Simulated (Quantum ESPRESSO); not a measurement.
# The (110) face of zinc-blende GaP (10-atom slab): surface electronic structure

Wanted: the bands by layer, the work function or ionisation potential, and valence spectra of the (110) face of zinc-blende GaP (10-atom slab).

Main program and level: Quantum ESPRESSO 7.5; DFT, PBEsol, plane waves, ultrasoft GBRV pseudopotentials, scalar-relativistic.

This is a report of a sequence of runs, with most program output left out.

**1. The starting structure**

The cell holds 10 atoms: 5 P and 5 Ga. Cell: a = 3.854 Å, b = 5.451 Å, c = 22.009 Å, α = 90.0°, β = 90.0°, γ = 90.0°. It derives from GaP. How the cell was made: stoichiometric; both faces alike; atomic planes: 5. Regions: L1, 2 atoms (1 Ga and 1 P); L2, 2 atoms (1 Ga and 1 P); L3, 2 atoms (1 Ga and 1 P); rest, 4 atoms (2 Ga and 2 P). Vacuum lies along c.

**2. Relaxation**

The cut or typed positions aren't at rest, and spectra shift with geometry, so the relaxation comes first. 2 atoms are held to stand for the bulk.

relax.in reads:

```
&control
  calculation = 'relax'
  prefix = 'pes'
  outdir = './tmp'
  pseudo_dir = './pp'
  tprnfor = .true.
  nstep = 45
  forc_conv_thr = 0.00117
/
&system
  ibrav = 0
  nat = 10
  ntyp = 2
  ecutwfc = 40.0
  ecutrho = 200.0
  occupations = 'smearing'
  nbnd = 70
  smearing = 'fd'
  degauss = 0.00147
/
&electrons
  conv_thr = 6e-08
  mixing_beta = 0.3
  electron_maxstep = 120
  mixing_mode = 'local-TF'
/
&ions
/
ATOMIC_SPECIES
P 30.9738 p_pbesol_v1.5.uspp.F.UPF
Ga 69.7230 ga_pbesol_v1.4.uspp.F.UPF
CELL_PARAMETERS angstrom
 3.854439064 0.000000000 0.000000000
 0.000000000 5.451000000 0.000000000
 0.000000000 0.000000000 22.008878129
ATOMIC_POSITIONS crystal
P 0.500000000 0.250000000 0.681946533
Ga 0.000000000 0.000000000 0.663772049
Ga 0.500000000 0.500000000 0.587565551
P 0.000000000 0.750000000 0.587565551
Ga 0.000000000 0.000000000 0.500000000 0 0 0
P 0.500000000 0.250000000 0.500000000 0 0 0
Ga 0.500000000 0.500000000 0.412434449
P 0.000000000 0.750000000 0.412434449
Ga 0.000000000 0.000000000 0.336227951
P 0.500000000 0.250000000 0.318053467
K_POINTS automatic
6 4 1 0 0 0
```

Command:

```sh
$ OMP_NUM_THREADS=1 mpirun -n 4 pw.x -nk 2 -in relax.in > relax.out
```

Elapsed: 26 min, on 4 MPI ranks of Arm Neoverse V2, shared host.

The run was cut off at the time limit before the relaxation met all its tests.

**3. Self-consistent run**

The self-consistent run comes first.

scf.in reads:

```
&control
  calculation = 'scf'
  prefix = 'pes'
  outdir = './tmp'
  pseudo_dir = './pp'
  tprnfor = .true.
/
&system
  ibrav = 0
  nat = 10
  ntyp = 2
  ecutwfc = 40.0
  ecutrho = 200.0
  occupations = 'smearing'
  nbnd = 74
  smearing = 'fd'
  degauss = 0.00147
/
&electrons
  conv_thr = 6e-08
  mixing_beta = 0.3
  electron_maxstep = 120
  mixing_mode = 'local-TF'
/
ATOMIC_SPECIES
P 30.9738 p_pbesol_v1.5.uspp.F.UPF
Ga 69.7230 ga_pbesol_v1.4.uspp.F.UPF
CELL_PARAMETERS angstrom
 3.854438940 0.000000000 0.000000000
 0.000000000 5.451001510 0.000000000
 0.000000000 0.000000000 22.008877200
ATOMIC_POSITIONS crystal
P 0.500000000 0.271896750 0.682855520
Ga 0.000000000 0.065051740 0.654334170
Ga 0.500000000 0.491415070 0.589877930
P 0.000000000 0.740756080 0.586527230
Ga 0.000000000 0.000000000 0.500000000
P 0.500000000 0.250000000 0.500000000
Ga 0.500000000 0.491415070 0.410122070
P 0.000000000 0.740756080 0.413472770
Ga 0.000000000 0.065051740 0.345665830
P 0.500000000 0.271896750 0.317144480
K_POINTS automatic
8 6 1 0 0 0
```

Command:

```sh
$ OMP_NUM_THREADS=1 mpirun -n 4 pw.x -nk 4 -in scf.in > scf.out
```

It took 3.3 min on 4 MPI ranks; 13 min of CPU time.

Numbers from this step:

| Quantity | Value |
| --- | --- |
| free energy | -29285.9230 eV |
| Fermi energy | 0.7601 eV |
| gap on the k-mesh | 0.8952 eV |

**4. Planar potential and vacuum level**

pp.x writes the bare plus Hartree potential and average.x takes its planar mean, whose flat part in the vacuum is the vacuum level.

pp.in reads:

```
&inputpp
  prefix = 'pes'
  outdir = './tmp'
  filplot = 'v.dat'
  plot_num = 11
/
```

average.in reads:

```
1
v.dat
1.0
400
3
3.779
```

Command:

```sh
$ OMP_NUM_THREADS=1 pp.x -in pp.in > pp.out
$ OMP_NUM_THREADS=1 average.x < average.in > average.out
```

The job ended after 2.5 s (1 MPI rank).

Numbers from this step:

* ionisation potential, upper face: 5.381 eV
* upper vacuum level less the lowest empty level (Kohn–Sham affinity): 4.486 eV
* ionisation potential, lower face: 5.381 eV

The planar mean, electrostatic potential oscillates, so the rows of the table below give means over windows of 1.82 Å about each position, cut where the curve ends. Its maxima inside the range that stand out by 2 % of the span (Å: eV): 8.2: -2.16, 10.0: 0.263, 12.0: 0.263, 13.8: -2.16. Its minima: 7.2: -6.78, 9.1: -9.71, 11.0: -9.40, 12.9: -9.71, 14.8: -6.78.

From the valence-band maximum. Planar mean, electrostatic potential against z; means over each step:

| z (Å) | planar mean, electrostatic potential (eV) |
| --- | --- |
| 0.91 | 5.38 |
| 2.73 | 5.38 |
| 4.55 | 5.32 |
| 6.37 | 0.0783 |
| 8.19 | -5.13 |
| 10.01 | -4.17 |
| 11.83 | -4.17 |
| 13.65 | -5.39 |
| 15.47 | -0.975 |
| 17.29 | 5.28 |
| 19.11 | 5.38 |
| 20.93 | 5.38 |

**5. Projected DOS and spectra**

projwfc.x splits the states by atom and shell, which the spectra need, since each shell has its own cross section.

projwfc.in reads:

```
&projwfc
  prefix = 'pes'
  outdir = './tmp'
  filpdos = 'pes'
  ngauss = 0
  degauss = 0.00882
  DeltaE = 0.05
  Emin = -29.24
  Emax = 12.76
/
```

Command:

```sh
$ OMP_NUM_THREADS=1 mpirun -n 4 projwfc.x -in projwfc.in > projwfc.out
```

Run time: 2.6 s. Hardware: 4 MPI ranks.

This step gave:

```yaml
zero_of_energy: valence-band maximum
gap_from_the_dos_mesh: 0.895 eV
share_of_occupied_states_in_no_projected_shell: 0.0022 of the occupied states in the window
```

The DOS has structure finer than the step of the table below, so its rows give means over 1 eV, whole bins alone (the curve runs from -16.5 to 4.81 eV). Peaks (eV: height): total -14.4: 130; P 3p -6.0: 3.52, -2.8: 4.02, -1.8: 5.25, -0.5: 5.95; Ga 4p -1.8: 2.64, 2.1: 2.96, 4.1: 2.60, 4.5: 4.00; P 3s -14.6: 0.849, -10.1: 3.56, -9.7: 3.67, -9.3: 3.78; Ga 4s -10.1: 1.02, -6.0: 2.92, 3.1: 2.42, 4.0: 1.18.

The DOS by E, zero at the valence-band maximum; means over each step; values in states/eV/cell:

| E (eV) | total | P 3p | Ga 4p | P 3s | Ga 4s | Ga 3d |
| --- | --- | --- | --- | --- | --- | --- |
| -15 | 15.5 | 0.0405 | 0.0299 | 0.161 | 0.0115 | 15.2 |
| -14 | 34.6 | 0.0913 | 0.0238 | 0.101 | 0.00690 | 34.3 |
| -13 | 0 | 0 | 0 | 2.9e-5 | 2.0e-5 | 0 |
| -12 | 0.824 | 0.0389 | 0.0764 | 0.434 | 0.258 | 0.0153 |
| -11 | 2.30 | 0.144 | 0.360 | 1.20 | 0.533 | 0.0650 |
| -10 | 4.87 | 0.199 | 1.02 | 2.81 | 0.674 | 0.156 |
| -9 | 2.00 | 0.0465 | 0.513 | 1.27 | 0.107 | 0.0595 |
| -8 | 0 | 0 | 0 | 0 | 0 | 0 |
| -7 | 0.339 | 0.156 | 0.0389 | 0.0108 | 0.131 | 7.9e-4 |
| -6 | 5.28 | 2.33 | 0.545 | 0.352 | 2.01 | 0.0198 |
| -5 | 2.16 | 0.926 | 0.294 | 0.271 | 0.648 | 0.0124 |
| -4 | 2.24 | 1.10 | 0.570 | 0.223 | 0.325 | 0.0111 |
| -3 | 5.61 | 3.17 | 1.89 | 0.204 | 0.300 | 0.0206 |
| -2 | 6.69 | 4.13 | 2.14 | 0.153 | 0.199 | 0.0270 |
| -1 | 6.10 | 4.39 | 1.37 | 0.190 | 0.0729 | 0.0283 |
| 0 | 1.58 | 1.29 | 0.207 | 0.0432 | 0.0142 | 0.00935 |
| 1 | 0.533 | 0.0689 | 0.353 | 0.0450 | 0.0348 | 0.00121 |
| 2 | 3.94 | 0.815 | 1.90 | 0.239 | 0.690 | 0.00789 |
| 3 | 6.51 | 2.16 | 1.53 | 0.471 | 1.61 | 0.0117 |
| 4 | 5.54 | 1.27 | 2.24 | 0.370 | 0.740 | 0.00548 |

Simulated valence spectra by photon energy, shown to 13 eV, since a deeper line would dwarf them at some energies; the 100 % can be that line's tail at the edge; this run's widths, added to any smearing of the DOS itself: Gaussian 0.2 eV, Lorentzian 0.1 eV plus 0.03 an eV of depth. The intensity by binding energy, zero at the valence-band maximum; values in % of the maximum within 13 eV:

| binding energy (eV) | 21.2 eV | 40.8 eV | 1486.7 eV | 5950 eV | 9251.7 eV |
| --- | --- | --- | --- | --- | --- |
| -1 | 1.19 | 2.06 | 1.63 | 0.755 | 0.607 |
| 0 | 9.46 | 11.2 | 5.60 | 2.77 | 2.15 |
| 1 | 78.0 | 85.8 | 39.3 | 22.5 | 17.6 |
| 2 | 86.4 | 81.3 | 46.3 | 30.5 | 25.1 |
| 3 | 64.9 | 61.2 | 41.5 | 32.6 | 28.7 |
| 4 | 23.8 | 30.6 | 25.7 | 26.3 | 25.3 |
| 5 | 21.6 | 34.1 | 33.1 | 40.3 | 40.6 |
| 6 | 44.6 | 67.4 | 71.0 | 96.3 | 99.5 |
| 7 | 4.42 | 9.81 | 10.9 | 10.2 | 10.0 |
| 8 | 1.79 | 8.67 | 9.78 | 6.38 | 5.67 |
| 9 | 9.88 | 41.5 | 43.1 | 39.3 | 35.3 |
| 10 | 21.3 | 84.0 | 98.5 | 99.7 | 92.3 |
| 11 | 9.14 | 51.8 | 65.1 | 59.6 | 55.5 |
| 12 | - | 42.5 | 53.7 | 29.8 | 25.9 |

Maxima picked by a test of local sharpness, so broad peaks and shoulders can be missing; peaks within 0.45 eV of a curve's cut are left out. Valence peaks, by row:

| photon energy (eV) | binding energy (eV) | height (% of the maximum within 13 eV) | main shell | its share (%) |
| --- | --- | --- | --- | --- |
| 21.2 | 9.766 | 21.78 | Ga 4p | 55.86 |
| 21.2 | 5.966 | 44.81 | P 3p | 78.52 |
| 21.2 | 5.016 | 21.64 | P 3p | 74.06 |
| 21.2 | 2.716 | 75.41 | P 3p | 64.82 |
| 21.2 | 1.716 | 100 | P 3p | 69.82 |
| 21.2 | 0.5155 | 84.6 | P 3p | 85.5 |
| 40.8 | 14.42 | 1911 | Ga 3d | 99.56 |
| 40.8 | 9.966 | 84.15 | P 3s | 70.77 |
| 40.8 | 9.766 | 84.32 | P 3s | 72.63 |
| 40.8 | 5.966 | 67.62 | P 3p | 54.72 |
| 40.8 | 5.066 | 34.32 | P 3p | 51.03 |
| 40.8 | 2.766 | 67.69 | P 3p | 76.8 |
| 40.8 | 1.616 | 97.84 | P 3p | 83.64 |
| 40.8 | 0.5655 | 100 | P 3p | 86.9 |
| 1487 | 14.42 | 2303 | Ga 3d | 99.65 |
| 1487 | 10.02 | 98.68 | P 3s | 62.76 |
| 1487 | 6.016 | 71.27 | Ga 4s | 56.22 |
| 1487 | 5.116 | 33.46 | Ga 4s | 44.56 |
| 1487 | 2.766 | 44.35 | P 3p | 39.74 |
| 1487 | 1.716 | 52.13 | P 3p | 47.64 |
| 1487 | 0.5655 | 41.46 | P 3p | 60.96 |
| 5950 | 14.42 | 411.9 | Ga 3d | 97.91 |
| 5950 | 10.02 | 100 | P 3s | 68.21 |
| 5950 | 6.016 | 96.81 | Ga 4s | 80.18 |
| 5950 | 3.866 | 27.94 | Ga 4s | 50.38 |
| 5950 | 3.216 | 33.07 | Ga 4s | 38.85 |
| 5950 | 1.766 | 33.68 | Ga 4p | 38.44 |
| 5950 | 0.5655 | 22.31 | P 3p | 35.03 |
| 9252 | 14.42 | 201 | Ga 3d | 96.1 |
| 9252 | 10.07 | 92.72 | P 3s | 65.85 |
| 9252 | 6.016 | 100 | Ga 4s | 84.64 |
| 9252 | 3.866 | 26.45 | Ga 4s | 58.01 |
| 9252 | 3.216 | 29.48 | Ga 4s | 47.52 |
| 9252 | 1.766 | 27.6 | Ga 4p | 35.9 |
| 9252 | 0.6155 | 17.41 | P 3s | 33.33 |

The intensity has structure finer than the step of the table below, so its rows give means over 1 eV, whole bins alone (the curve runs from -16.5 to 1.41 eV). Peaks (eV: height): P K-beta -6.0: 42.8, -1.6: 99.9; P K-beta, E along x -6.0: 49.9, -1.8: 94.7; P K-beta, E along y -6.0: 44.1, -1.0: 101; P K-beta, E along z -1.5: 111; P L2,3 -9.8: 99.9, -5.9: 14.8.

Shapes are the site's partial DOS without matrix elements, which overweights lines from ligand s bands. Table of intensity by emission energy less the core level's binding energy, zero at the valence-band maximum; means over each step; 7 of 10 lines; values in % of the unpolarised maximum:

| emission energy less the core level's binding energy (eV) | P K-beta | P K-beta, E along x | P K-beta, E along y | P K-beta, E along z | P L2,3 | Ga K-beta valence | Ga K-beta valence, E along x |
| --- | --- | --- | --- | --- | --- | --- | --- |
| -15 | 1.46 | 1.52 | 1.46 | 1.39 | 5.18 | 4.15 | 4.55 |
| -14 | 1.77 | 1.85 | 1.78 | 1.69 | 5.13 | 5.62 | 6.16 |
| -13 | 1.07 | 1.10 | 1.06 | 1.06 | 3.44 | 8.24 | 9.01 |
| -12 | 1.93 | 1.95 | 1.86 | 1.97 | 18.5 | 15.0 | 16.3 |
| -11 | 3.77 | 3.89 | 3.70 | 3.73 | 48.5 | 26.9 | 29.5 |
| -10 | 4.56 | 4.81 | 4.60 | 4.25 | 91.9 | 37.2 | 41.4 |
| -9 | 3.28 | 3.63 | 3.16 | 3.05 | 48.5 | 31.0 | 36.0 |
| -8 | 3.87 | 4.45 | 4.07 | 3.09 | 4.61 | 20.3 | 23.7 |
| -7 | 14.0 | 17.2 | 15.7 | 9.03 | 3.11 | 21.6 | 24.4 |
| -6 | 38.7 | 45.4 | 39.9 | 30.7 | 12.4 | 30.4 | 32.4 |
| -5 | 29.3 | 32.1 | 28.5 | 27.3 | 11.0 | 38.6 | 40.4 |
| -4 | 36.5 | 38.6 | 37.3 | 33.7 | 9.18 | 58.4 | 61.3 |
| -3 | 68.3 | 73.1 | 63.7 | 68.2 | 7.96 | 87.9 | 90.6 |
| -2 | 91.3 | 90.8 | 86.2 | 96.9 | 6.18 | 98.1 | 102 |
| -1 | 92.7 | 72.2 | 98.4 | 108 | 7.26 | 75.7 | 86.1 |
| 0 | 39.3 | 25.2 | 42.1 | 50.7 | 2.27 | 39.1 | 47.6 |

Sums over each group's atoms; left-over states aren't shared out by site. Site centres, by row:

| group | element | shell | occupied states | centre of occupied part (eV) | centre up to the window's top (eV) |
| --- | --- | --- | --- | --- | --- |
| layer 1 | P | 3s | 1.581 | -8.371 | -7.289 |
| layer 1 | P | 3p | 3.585 | -2.375 | -0.938 |
| layer 1 | Ga | 4p | 1.653 | -4.163 | -0.5256 |
| layer 1 | Ga | 3d | 9.992 | -14.46 | -14.45 |
| layer 1 | Ga | 4s | 1.116 | -6.486 | -2.877 |
| layer 2 | Ga | 4p | 1.924 | -4.37 | -1.197 |
| layer 2 | Ga | 3d | 9.986 | -14.27 | -14.26 |
| layer 2 | Ga | 4s | 1.017 | -6.985 | -3.056 |
| layer 2 | P | 3s | 1.415 | -9.663 | -7.472 |
| layer 2 | P | 3p | 3.623 | -3.31 | -2.045 |
| layer 3 | Ga | 4p | 1.925 | -4.425 | -1.067 |
| layer 3 | Ga | 3d | 9.982 | -14.37 | -14.36 |
| layer 3 | Ga | 4s | 1.021 | -7.052 | -3.023 |
| layer 3 | P | 3s | 1.429 | -9.53 | -7.307 |
| layer 3 | P | 3p | 3.634 | -3.195 | -1.834 |
| other layers | Ga | 4p | 3.577 | -4.274 | -0.8471 |
| other layers | Ga | 3d | 19.98 | -14.37 | -14.36 |
| other layers | Ga | 4s | 2.133 | -6.724 | -2.964 |
| other layers | P | 3s | 2.997 | -8.981 | -7.379 |
| other layers | P | 3p | 7.208 | -2.845 | -1.473 |

Window up to 4.8 eV. Shell moments, by row:

| element | shell | occupied states an atom | centre of occupied part (eV) | rms width of occupied part (eV) | centre up to the window's top (eV) | rms width up to the window's top (eV) |
| --- | --- | --- | --- | --- | --- | --- |
| P | 3s | 1.484 | -9.087 | 2.908 | -7.365 | 5.05 |
| P | 3p | 3.61 | -2.915 | 2.369 | -1.544 | 3.356 |
| Ga | 4p | 1.816 | -4.306 | 3.422 | -0.8907 | 4.615 |
| Ga | 3d | 9.988 | -14.37 | 0.6926 | -14.36 | 0.8116 |
| Ga | 4s | 1.057 | -6.787 | 2.841 | -2.975 | 5.337 |

Shapes are the site's partial DOS without matrix elements, which overweights lines from ligand s bands. Emission peaks, by row:

| line | energy (eV) | height (%) |
| --- | --- | --- |
| P K-beta | -5.966 | 42.89 |
| P K-beta | -1.566 | 100 |
| P K-beta, E along x | -6.016 | 49.97 |
| P K-beta, E along x | -1.766 | 94.7 |
| P K-beta, E along y | -6.016 | 44.2 |
| P K-beta, E along y | -1.016 | 100.8 |
| P K-beta, E along z | -5.866 | 35.51 |
| P K-beta, E along z | -1.466 | 110.8 |
| P K-beta, E along z | -0.7155 | 108.1 |
| P L2,3 | -14.52 | 9.73 |
| P L2,3 | -9.816 | 100 |
| P L2,3 | -5.916 | 14.91 |
| P L2,3 | -3.916 | 9.52 |
| P L2,3 | -0.6655 | 8.347 |
| Ga K-beta valence | -9.816 | 38.5 |
| Ga K-beta valence | -2.116 | 100 |
| Ga K-beta valence, E along x | -9.716 | 43.15 |
| Ga K-beta valence, E along x | -2.016 | 103.5 |
| Ga K-beta valence, E along y | -9.916 | 38.33 |
| Ga K-beta valence, E along y | -2.216 | 101.3 |
| Ga K-beta valence, E along z | -9.816 | 34.16 |
| Ga K-beta valence, E along z | -2.116 | 95.48 |
| Ga L3-N1 | -10.32 | 40.35 |
| Ga L3-N1 | -6.016 | 100 |

Recipe: projected DOS times atomic cross section and asymmetry factor (linear light, 54.7° from the polarisation), occupied states only, a Lorentzian width of 0.1 eV growing by 0.03 eV per eV of binding energy, and a resolution of 0.2 eV. Each atom is damped by exp[−depth/(λ cos θ)], θ = 45° from the normal, λ from the universal curve. Curves are cut 10 eV under the photon energy, above any shell that the free atom's threshold puts out of reach, or at the lower edge of the window: 11.2 eV at 21.2 eV, 16.5 eV at 40.8 eV, 16.5 eV at 1486.7 eV, 16.5 eV at 5950 eV and 16.5 eV at 9251.7 eV. Matrix elements of the solid and inelastic losses aren't modelled, nor non-dipole terms, which matter above 3 keV.

Share of each shell in the spectrum's area (%), by photon energy:

| shell | 21.2 eV | 40.8 eV | 1486.7 eV | 5950 eV | 9251.7 eV |
| --- | --- | --- | --- | --- | --- |
| P 3s | 4.5 | 7.0 | 6.4 | 22.3 | 27.8 |
| P 3p | 66.3 | 11.6 | 3.3 | 3.3 | 2.7 |
| Ga 4p | 28.7 | 1.2 | 2.2 | 5.6 | 5.9 |
| Ga 3d | 0.0 | 78.7 | 84.5 | 47.1 | 31.1 |
| Ga 4s | 0.4 | 1.4 | 3.5 | 21.7 | 32.5 |

Cross sections used, in Mb an electron:

| shell | 21.2 eV | 40.8 eV | 1486.7 eV | 5950 eV | 9251.7 eV |
| --- | --- | --- | --- | --- | --- |
| P 3s | 0.075 | 0.21 | 7.5e-4 | 2.4e-5 | 7.2e-6 |
| P 3p | 0.40 | 0.15 | 1.6e-4 | 1.5e-6 | 2.9e-7 |
| Ga 4p | 0.35 | 0.035 | 2.1e-4 | 5.0e-6 | 1.3e-6 |
| Ga 3d | - | 0.40 | 0.0015 | 7.6e-6 | 1.2e-6 |
| Ga 4s | 0.0091 | 0.067 | 5.8e-4 | 3.3e-5 | 1.2e-5 |

(Part 1 of 2 ends here.)

[Logs are printed without paths, hosts, clocks, repeated set-up lines and the standing remarks that a program may print on its own settings, such as how far it seeks lower states.]

[Hosts, paths, dates, database ids (printed as entryN), source tags and the programs' standing remarks are cut or masked in the printed files.]

[Maps of the electrostatic potential energy from the unnamed code leave out the sawtooth potential of an applied field or a dipole correction, so their vacuum need not be flat; work functions include it.]
